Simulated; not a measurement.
# Offsets and T(E) for GaSb/InP, part 2 of 3

Wanted: offsets, T(E) and decay with thickness for GaSb/InP. The lead is GaSb zinc blende(111) and the layer set into it InP zinc blende(111), on a common net of side 4.398 Å (+0.0 % and +4.4 % against typed lattice constants near PBE's). Layer spacings come from each crystal relaxed along the normal on that net, and the joins take bond lengths estimated from both crystals. The first steps treat the bulk crystals alone. r2SCAN has lattice constants of its own, so the true strain differs.

r2SCAN DFT, plane waves, PAW files (the session's first sound run).

So far. Step 5 (Band edges, strain 0, crystal GaSb zinc blende(111)): The searched edges give 0.182 eV, against 0.196 eV on the mesh. Step 6 (T(E) of the stack, stack GaSb 10 / InP 2, barrier …): At the listed wavevectors the lead's channels close after +0.06 eV and open again at +0.31 eV (grid energies). At +0.51 eV, 0.2 eV over the upper of these grid energies, the mean transmission is 0.88, and at -0.14 eV it is 1.3. In the worse lead the potential repeats within 19 meV, which the program lets pass.

### 7. Transmission through the layer, stack GaSb 10 / InP 4, barrier thickness 6.93 Å

System of this step: GaSb (10) / InP (4). The cell holds 14 atoms: 5 Sb, 5 Ga, 2 P and 2 In. Its edges and angles: a = 4.398 Å, b = 4.398 Å, c = 24.324 Å, α = 95.2°, β = 84.8°, γ = 120.0°. Regions: 0: GaSb, 10 atoms (5 Sb and 5 Ga); 1: InP, 4 atoms (2 P and 2 In). The structure's axis is c.

A thicker layer on the same net, with the same lead.

Contents of input.yaml:

```yaml
crystal:
  lattice:
    - [4.398, 0.0, 0.0]
    - [-2.199, 3.8087797258, 0.0]
    - [2.199, -1.2695932419, 24.1908646938]
  atoms:
    - { symbol: Sb, position: [0.0, 0.0, 0.0] }
    - { symbol: Ga, position: [0.3215303711, 0.6784696289, 0.0354088866] }
    - { symbol: Sb, position: [0.2849306987, 0.7150693013, 0.1452079039] }
    - { symbol: Ga, position: [0.6064610699, 0.3935389301, 0.1806167904] }
    - { symbol: Sb, position: [0.5698613974, 0.4301386026, 0.2904158077] }
    - { symbol: Ga, position: [-0.1086082314, 0.1086082314, 0.3258246943] }
    - { symbol: Sb, position: [-0.1452079039, 0.1452079039, 0.4356237116] }
    - { symbol: Ga, position: [0.1763224673, 0.8236775327, 0.4710325982] }
    - { symbol: Sb, position: [0.1397227948, 0.8602772052, 0.5808316155] }
    - { symbol: Ga, position: [0.461253166, 0.538746834, 0.616240502] }
    - { symbol: P, position: [0.4288664732, 0.5711335268, 0.7134005803] }
    - { symbol: In, position: [-0.2481213212, 0.2481213212, 0.7443639636] }
    - { symbol: P, position: [-0.2834602735, 0.2834602735, 0.8503808206] }
    - { symbol: In, position: [0.039551932, 0.960448068, 0.881344204] }
kpoints:
  mp_grid: { grid: [6, 6, 1] }
scf:
  occupations: { method: fermi_dirac, width: 0.02585 }
  max_iter: 120
hamiltonian:
  xc: r2scan
output:
  eigenvalues: true
  transmission:
    leads: [[4, 6]]
    kpoints: [[0.0, 0.0], [-0.0208, 0.0104]]
    e_range: [-1.59, 2.11]
    de: 0.05
  write_potential: true
  write_density: true
  volumetric_format: npy
  elf: true
```

Run with:

```console
> dft run input.yaml --threads 4 --pin off --max-ram 10240MiB --backend cpu --events-out ev --progress --plain --runs-dir out
```

Wall time 49 s (4 threads of Arm Neoverse V2, shared host); peak memory 2.3 GiB; 3.1 min of CPU time.

Numbers from this step:

| Quantity | Value |
| --- | --- |
| free energy | -64192.5030 eV |
| Fermi energy | 6.945 eV |
| potential step in the lower lead | 21.6 meV |

One spin. The transmission, mean over the listed wavevectors by energy, zero at the Fermi level:

energy (eV), transmission, mean over the listed wavevectors and a bar:
```
    -1.59       0.93 ##########################
    -1.49       0.94 ##########################
    -1.39       0.83 #######################
    -1.29       0.92 ##########################
    -1.19       1.00 ############################
    -1.09       1.04 #############################
    -0.99       1.06 #############################
    -0.89       1.07 ##############################
    -0.79       1.08 ##############################
    -0.69       1.08 ##############################
    -0.64       1.08 ##############################
    -0.59       1.08 ##############################
    -0.49       1.07 ##############################
    -0.39       1.06 #############################
    -0.29       1.02 ############################
    -0.19       0.69 ###################
    -0.09       0.93 ##########################
     0.01       0.52 ##############
     0.11       0.00 
     0.21       0.00 
     0.31       0.18 #####
     0.41       0.29 ########
     0.51       0.43 ############
     0.61       0.48 #############
     0.71       0.53 ###############
     0.81       0.58 ################
     0.91       0.61 #################
     1.01       0.59 ################
     1.11       0.40 ###########
     1.21       0.00 
     1.31       0.00 
     1.41       0.00 
     1.51       0.00 
     1.61       0.00 
     1.71       0.00 
     1.81       0.00 
     1.91       0.00 
     2.01       0.00 
     2.11       0.00
```

ELF in the ca plane at fractional y = 0.109, with atoms of Ga and Sb within 0.2 Å of it. It is the smooth field of the valence electrons, not physical close to the nuclei.

Ten even steps from '0' (0.00) to '9' (0.86), each cell a mean:
```
02574201355200123332000112222123554322236643
02574100245300000110000122222236788743224554
13574100245300000000000222222247899985211345
33565322355200000000000222112248988996200123
43345555675200122221000122222248987997300001
42113567764212455542000122232247899996200001
31001345543334555665200012222235799975211123
31000133333346555566310012221113566432223455
41001244333356544567410012210001232222235654
42223566643345554567410012210000122222247643
33455556764224555666300012210000122212237631
23575434565211345654200012211001222222237631
```
Columns run along c (16.0 Å, from fractional 0.34 to 1.00 of the cell), rows up along a (4.4 Å). Atoms in or near the plane, at fractional coordinates: Sb at (0.44, 0.85).

Electrostatic potential energy in the ca plane at fractional y = 0.109, with atoms of Ga and Sb within 0.2 Å of it. With pseudopotentials it is smooth inside the atoms' cores, unlike the true potential.

Ten even steps from '0' (-23 eV) to '9' (11 eV), each cell a mean:
```
22576100137999999999999998877899998644689862
22475111026999999999999987434689988777899986
22686201026999999999999985100378865578999998
56888411147999999999999984000168740168999999
88999865578999999999999986100278730158999999
99999988889999999999999997533589864478999999
99999999888999987789999999877899987788999999
99999999877899875568999999999999998777899998
99999999877899864457999999999999997533689986
89999998888899875468999999999999986100268852
57899876789999987678999999999999986100068741
23787422368999998889999999999999987300268841
```
Columns run along c (16.0 Å, from fractional 0.34 to 0.99 of the cell; values clipped at the 3rd and 97th percentile), rows up along a (4.4 Å). Atoms in or near the plane, at fractional coordinates: Sb at (0.44, 0.85).

Valence density in the ca plane at fractional y = 0.109, with atoms of Ga and Sb within 0.2 Å of it. It is the smooth field of the valence electrons, not physical close to the nuclei.

Values in e/Å³, 7 rows by 16 columns, each cell a mean:
```
 1  0  0  0  0  0  0  8 11  1  7  2  0  0  0  0
 0  0  0  0  0  0  0  2  2  0  7  2  0  0  0  0
 0  0  0  0  0  0  0  0  0  0  1  0  0  0  0  0
 0  0  0  0  0  0  0  0  0  0  0  0  0  0  0  0
 0  0  0  0  0  0  0  0  0  0  0  0  0  0  1  0
 1  0  0  0  0  0  0  0  0  0  0  0  0  0  1  0
 4  0  0  0  0  0  0  1  1  0  1  0  0  0  0  0
```
Columns run along c (16.0 Å, from fractional 0.00 to 0.66 of the cell), rows up along a (4.4 Å). Atoms in or near the plane, at fractional coordinates: Ga at (0.33, 0.89), Sb at (0.44, 0.85).

At the listed wavevectors the lead's channels close after +0.06 eV and open again at +0.31 eV (grid energies). At +0.51 eV, 0.2 eV over the upper of these grid energies, the mean transmission is 0.43, and at -0.14 eV it is 0.76. In the worse lead the potential repeats within 22 meV, which the program lets pass.

### 8. T(E) of the stack, stack GaSb 10 / InP 6, barrier thickness 10.25 Å

System of this step: GaSb (10) / InP (6). The cell holds 16 atoms: 5 Sb, 5 Ga, 3 P and 3 In. Cell: a = 4.398 Å, b = 4.398 Å, c = 27.621 Å, α = 85.4°, β = 94.6°, γ = 120.0°. Regions: 0: GaSb, 10 atoms (5 Sb and 5 Ga); 1: InP, 6 atoms (3 P and 3 In). The structure's axis is c.

Contents of input.yaml:

```yaml
crystal:
  lattice:
    - [4.398, 0.0, 0.0]
    - [-2.199, 3.8087797258, 0.0]
    - [-2.199, 1.2695932419, 27.5045351533]
  atoms:
    - { symbol: Sb, position: [0.0, 0.0, 0.0] }
    - { symbol: Ga, position: [0.3437143072, 0.6562856928, 0.0311429217] }
    - { symbol: Sb, position: [0.3759045522, 0.6240954478, 0.1277136565] }
    - { symbol: Ga, position: [0.7196188594, 0.2803811406, 0.1588565782] }
    - { symbol: Sb, position: [0.7518091043, 0.2481908957, 0.255427313] }
    - { symbol: Ga, position: [0.0955234116, -0.0955234116, 0.2865702347] }
    - { symbol: Sb, position: [0.1277136565, -0.1277136565, 0.3831409695] }
    - { symbol: Ga, position: [0.4714279637, 0.5285720363, 0.4142838912] }
    - { symbol: Sb, position: [0.5036182087, 0.4963817913, 0.510854626] }
    - { symbol: Ga, position: [0.8473325159, 0.1526674841, 0.5419975477] }
    - { symbol: P, position: [0.8758173493, 0.1241826507, 0.627452048] }
    - { symbol: In, position: [0.2182283495, -0.2182283495, 0.6546850484] }
    - { symbol: P, position: [0.2493097624, -0.2493097624, 0.7479292871] }
    - { symbol: In, position: [0.5917207625, 0.4082792375, 0.7751622875] }
    - { symbol: P, position: [0.6228021754, 0.3771978246, 0.8684065263] }
    - { symbol: In, position: [0.9652131756, 0.0347868244, 0.8956395267] }
kpoints:
  mp_grid: { grid: [6, 6, 1] }
scf:
  occupations: { method: fermi_dirac, width: 0.02585 }
  max_iter: 120
hamiltonian:
  xc: r2scan
output:
  eigenvalues: true
  dos: { projected: true, e_range: [-5, 7], de: 0.05 }
  transmission:
    leads: [[4, 6]]
    kpoints: [[0.0, 0.0], [-0.0208, 0.0104]]
    e_range: [-1.59, 2.11]
    de: 0.05
  write_potential: true
  write_density: true
  volumetric_format: npy
checkpoint:
  write: b6.run
  compress: false
  write_wavefunctions: false
```

Elapsed: 62 s, on 4 threads; peak memory 2.7 GiB.

At the listed wavevectors the lead's channels close after +0.11 eV and open again at +0.36 eV (grid energies). At +0.56 eV, 0.2 eV over the upper of these grid energies, the mean transmission is 0.46, and at -0.09 eV it is 0.82. In the worse lead the potential repeats within 24 meV, which the program lets pass.

### 9. Side by side

Times are for 4 threads of Arm Neoverse V2, shared host. The series side by side:

| no. | barrier thickness (Å) | potential step in the lower lead (meV) | time | memory (GiB) |
| --- | --- | --- | --- | --- |
| 1 | 3.62 | 18.9 | 27 s | 1.8 |
| 2 | 6.93 | 21.6 | 49 s | 2.3 |
| 3 | 10.25 | 23.5 | 62 s | 2.7 |

The runs together. Table of transmission, mean over the listed wavevectors by energy, zero at the Fermi level:

| energy (eV) | 3.62 | 6.93 | 10.25 |
| --- | --- | --- | --- |
| -1.390 | 0.965 | 0.827 | 0.930 |
| -1.190 | 1.07 | 1.00 | 2.18 |
| -0.990 | 1.30 | 1.06 | 1.01 |
| -0.790 | 1.49 | 1.08 | 0.962 |
| -0.640 | 1.60 | 1.08 | 0.953 |
| -0.590 | 1.63 | 1.08 | 0.949 |
| -0.390 | 1.71 | 1.06 | 0.913 |
| -0.340 | 1.71 | 1.04 | 0.896 |
| -0.190 | 1.32 | 0.685 | 0.777 |
| -0.090 | 1.31 | 0.926 | 0.822 |
| 0.010 | 0.879 | 0.521 | 0.414 |
| 0.210 | 0 | 0 | 0 |
| 0.410 | 0.292 | 0.287 | 0.294 |
| 0.560 | 0.944 | 0.458 | 0.459 |
| 0.610 | 0.984 | 0.482 | 0.448 |
| 0.810 | 1.04 | 0.585 | 0.342 |
| 1.010 | 0.885 | 0.590 | 0.224 |
| 1.210 | 0 | 0 | 0 |
| 1.410 | 0 | 0 | 0 |
| 1.610 | 0 | 0 | 0 |
| 1.810 | 0 | 0 | 0 |
| 2.010 | 0 | 0 | 0 |

### 10. Band offsets

This step: Band offsets by the line-up of averaged potentials, r2SCAN DFT, plane waves, PAW files.

The middles of both crystals in the thickest stack are taken as bulk-like. The averaged potential there ties each bulk run's band edges to one scale.

Contents of align.yaml:

```yaml
offset:
  left: { bulk: { run: GaSb.run }, window: [4.874, 10.627], period: 3.5127 }
  right: { bulk: { run: InP.run }, window: [19.845, 23.261], period: 3.3137 }
  interface: { run: b6.run, axis: 3 }
```

Run with:

```console
> dft align-bands align.yaml -- --threads 4 --pin off
```

Run time: 0.07 s. Hardware: 4 threads.

This step gave:

```
valence-band offset                            : -0.6921 eV
conduction-band offset                         : -0.5052 eV
line-up of the mean potentials                 : -1.206 eV
climb of the potential across the left window  : 0.02158 eV
climb of the potential across the right window : 6.60e-4 eV
```

The valence offset is -0.69 eV. Inside the windows the averaged potential varies by 0.022 eV at most, within the program's limit of 0.03 eV. By hand: the valence edge lies +2.294 eV from the mean potential in the first crystal and +2.808 eV in the second, and the means differ by -1.206 eV across the join, so the offset is (+2.808) − (+2.294) + (-1.206) = -0.692 eV.

### 11. The alignment as a diagram

This step: Band alignment, r2SCAN DFT, plane waves, PAW files.

No new run: the edges on one scale.

Band alignment, in eV, zero at the valence edge of the left side:

|  | conduction bottom | valence top |
| --- | --- | --- |
| GaSb (r2SCAN) | 0.18 | 0.00 |
| InP (r2SCAN) | -0.32 | -0.69 |

### 12. Relaxation

This step: r2SCAN DFT, plane waves, PAW files.

The stack is relaxed at a fixed cell, since the spacings at the joins were only estimated. The total length stays as laid. The atoms in the middle of the lead are held.

Edit input.yaml of step 8 so:

```diff
@@ -25,3 +25,3 @@
 scf:
-  occupations: { method: fermi_dirac, width: 0.02585 }
+  occupations: { method: fixed }
   max_iter: 120
@@ -29,16 +29,7 @@
   xc: r2scan
+relax:
+  f_tol: 0.03
+  max_steps: 40
+  constraints: [{ sites: [2, 3, 4, 5, 6, 7] }]
 output:
-  eigenvalues: true
-  dos: { projected: true, e_range: [-5, 7], de: 0.05 }
-  transmission:
-    leads: [[4, 6]]
-    kpoints: [[0.0, 0.0], [-0.0208, 0.0104]]
-    e_range: [-1.59, 2.11]
-    de: 0.05
-  write_potential: true
-  write_density: true
-  volumetric_format: npy
-checkpoint:
-  write: b6.run
-  compress: false
-  write_wavefunctions: false
+  forces: true
```

Run with:

```console
> dft run input.yaml --threads 4 --pin off --max-ram 10240MiB --backend cpu --events-out ev --progress --plain --runs-dir out
```

Wall time 2.2 min (4 threads); peak memory 2.7 GiB.

Step by step:

| step | energy less that of the first step (eV) | largest force component (eV/Å) |
| --- | --- | --- |
| 1 | 0.0000 | 0.1210 |
| 2 | 0.0234 | 0.5740 |
| 3 | -0.0034 | 0.0375 |
| 4 | -0.0036 | 0.0130 |

Relaxation step 2 was tried and not accepted.

The atoms that moved most (Å):

| atom | dx | dy | dz | length |
| --- | --- | --- | --- | --- |
| P15 | 0.000 | 0.000 | 0.032 | 0.032 |
| P13 | 0.000 | 0.000 | 0.030 | 0.030 |
| In14 | 0.000 | 0.000 | 0.029 | 0.029 |
| In12 | 0.000 | 0.000 | 0.029 | 0.029 |
| In16 | 0.000 | 0.000 | 0.028 | 0.028 |
| P11 | 0.000 | 0.000 | 0.021 | 0.021 |

Numbers from this step:

```
free energy  : -70564.1264 eV
Fermi energy : 6.773 eV
```

The largest force component on a free atom ends at 0.013 eV/Å.

### 13. T(E) with relaxed joins, stack GaSb 10 / InP 6, barrier thickness 10.25 Å

This step: r2SCAN DFT, plane waves, PAW files; ballistic transmission by layer matching, the first crystal as both leads.

T(E) again on the relaxed positions.

Contents of input.yaml:

```yaml
crystal:
  lattice:
    - [4.398, 0.0, 0.0]
    - [-2.199, 3.8087797258, 0.0]
    - [-2.199, 1.2695932419, 27.5045351533]
  atoms:
    - { symbol: Sb, position: [9.837e-06, -9.837e-06, 3.53977e-05] }
    - { symbol: Ga, position: [0.3437102737, 0.6562897263, 0.0311365354] }
    - { symbol: Sb, position: [0.3759045522, 0.6240954478, 0.1277136565] }
    - { symbol: Ga, position: [0.7196188594, 0.2803811406, 0.1588565782] }
    - { symbol: Sb, position: [0.7518091043, 0.2481908957, 0.255427313] }
    - { symbol: Ga, position: [0.0955234116, -0.0955234116, 0.2865702347] }
    - { symbol: Sb, position: [0.1277136565, -0.1277136565, 0.3831409695] }
    - { symbol: Ga, position: [0.4714279637, 0.5285720363, 0.4142838912] }
    - { symbol: Sb, position: [0.5035392958, 0.4964607042, 0.5106888388] }
    - { symbol: Ga, position: [0.8473669364, 0.1526330636, 0.5421657424] }
    - { symbol: P, position: [0.8760690242, 0.1239309758, 0.6282127946] }
    - { symbol: In, position: [0.2185768012, -0.2185768012, 0.6557409746] }
    - { symbol: P, position: [0.2496456891, -0.2496456891, 0.7490266115] }
    - { symbol: In, position: [0.5920486589, 0.4079513411, 0.7762334588] }
    - { symbol: P, position: [0.6231664812, 0.3768335188, 0.8695660917] }
    - { symbol: In, position: [0.9655348906, 0.0344651094, 0.8966519258] }
kpoints:
  mp_grid: { grid: [6, 6, 1] }
scf:
  occupations: { method: fermi_dirac, width: 0.02585 }
  max_iter: 120
hamiltonian:
  xc: r2scan
output:
  eigenvalues: true
  dos: null
  transmission:
    leads: [[4, 6]]
    kpoints: [[0.0, 0.0], [-0.0208, 0.0104]]
    e_range: [-1.59, 2.11]
    de: 0.05
  write_potential: true
  write_density: true
  volumetric_format: npy
checkpoint:
  write: relaxed.run
  compress: false
  write_wavefunctions: false
```

Elapsed: 65 s, on 4 threads; peak memory 2.7 GiB; 4.2 min of CPU time.

Numbers from this step:

* free energy: -70564.1266 eV
* Fermi energy: 6.859 eV
* potential step in the lower lead: 19.2 meV

One spin. The transmission, mean over the listed wavevectors by energy, zero at the Fermi level:

| energy (eV) | transmission, mean over the listed wavevectors |
| --- | --- |
| -1.59 | 0.473 |
| -1.49 | 0.946 |
| -1.39 | 0.945 |
| -1.29 | 0.954 |
| -1.19 | 2.44 |
| -1.09 | 1.22 |
| -0.99 | 1.03 |
| -0.89 | 0.987 |
| -0.79 | 0.968 |
| -0.69 | 0.957 |
| -0.59 | 0.945 |
| -0.49 | 0.928 |
| -0.39 | 0.900 |
| -0.29 | 0.857 |
| -0.19 | 0.705 |
| -0.09 | 0.785 |
| 0.01 | 0.378 |
| 0.11 | 0.0155 |
| 0.21 | 0 |
| 0.31 | 0.205 |
| 0.41 | 0.308 |
| 0.51 | 0.476 |
| 0.56 | 0.504 |
| 0.61 | 0.482 |
| 0.71 | 0.420 |
| 0.81 | 0.357 |
| 0.91 | 0.294 |
| 1.01 | 0.222 |
| 1.11 | 0.113 |
| 1.21 | 0 |
| 1.31 | 0 |
| 1.41 | 0 |
| 1.51 | 0 |
| 1.61 | 0 |
| 1.71 | 0 |
| 1.81 | 0 |
| 1.91 | 0 |
| 2.01 | 0 |
| 2.11 | 0 |

At the listed wavevectors the lead's channels close after +0.11 eV and open again at +0.31 eV (grid energies). At +0.51 eV, 0.2 eV over the upper of these grid energies, the mean transmission is 0.48, and at -0.09 eV it is 0.78. In the worse lead the potential repeats within 19 meV, which the program lets pass.

(Part 2 of 3 ends here.)

[Logs are printed without paths, hosts, clocks, repeated set-up lines and the standing remarks that a program may print on its own settings, such as how far it seeks lower states.]

[Hosts, paths, dates, database ids (printed as entryN), source tags and the programs' standing remarks are cut or masked in the printed files.]
